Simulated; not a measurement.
## Pt(110): dipole of the cell against applied field, fitted and tested on a withheld row

System: Pt(110), 6 Pt in the cell. Cell as run: a = 3.920, b = 2.772, c = 24.930 Å, angles 90.0, 90.0, 90.0°, 6 atoms. From the study “How Pt(110) screens a field”.

Method: plane-wave DFT, PBE, built-in PAW; screening of a field by a metal slab. The program's warnings: xc potential rough in thin density. The atoms are held at bulk positions with the tabulated experimental lattice constant.

Results; the value marked ? is withheld:

| applied field (V/Å) | dipole of the cell (e·Å) |
| --- | --- |
| -0.2 | -0.1179 |
| -0.1 | -0.0589 |
| -0.05 | -0.0295 |
| 0 | 0.0000 |
| 0.05 | 0.0295 |
| 0.1 | ? |
| 0.2 | 0.1179 |
| 0.4 | 0.2359 |

Choose a law, fit it, and give the withheld dipole of the cell (applied field = 0.1 V/Å).

**Law.** In a weak field the induced dipole is proportional to the field, so the points should lie on a straight line whose intercept is the permanent dipole. In symbols, p = c0 + c1 F, with dipole of the cell in e·Å.

**Fit.** Least squares on 7 rows: the means are 0.0428571 for F and 0.0252857 for the value; the sums about the means are Sxx = 0.242143 and Sxy = 0.142774. So c1 = Sxy/Sxx = 0.589628 and c0 = 0.0252857 − c1 × 0.0428571 = 1.5929e-5.

| applied field (V/Å) | computed | fit | computed − fit |
| --- | --- | --- | --- |
| -0.2 | -0.1179 | -0.11791 | 0.00001 |
| -0.1 | -0.0589 | -0.05895 | 0.00005 |
| -0.05 | -0.0295 | -0.02947 | -0.00003 |
| 0 | 0.0000 | 0.00002 | -0.00002 |
| 0.05 | 0.0295 | 0.02950 | 0.00000 |
| 0.2 | 0.1179 | 0.11794 | -0.00004 |
| 0.4 | 0.2359 | 0.23587 | 0.00003 |

The slope, 0.59 e Å²/V, is the response of the cell; times 14.40 eV Å it is a polarisability volume α of 8.49 Å³. Over the cell's area of 10.87 Å², 4πα/A = 9.82 Å, which in a slab model is d (1 − 1/ε).

**Prediction.** At applied field = 0.1 V/Å the law predicts 0.05898 e·Å. The computed value is 0.0589 e·Å, 0.00008 below the prediction (0.1 % of it). The row lies between fitted rows, so this is an interpolation. The miss is 2.6 times the rms residual of the fit, 0.00003.

Wall times in the study that this comes from, which may hold more runs than are used here (SCF, PBE, Pt, 6 atoms, k-mesh 14×18×1, cutoff 420 eV): 8 runs, 30 to 35 s each, on 4 threads of Intel Xeon Platinum 8375C at 2.90GHz (Ice Lake), shared host.

[Hosts, paths, dates, database ids (printed as entryN), source tags and the programs' standing remarks are cut or masked in the printed files.]

[Maps of the electrostatic potential energy from the program leave out the sawtooth potential of an applied field or a dipole correction, so their vacuum need not be flat; planar profiles and work functions include it.]
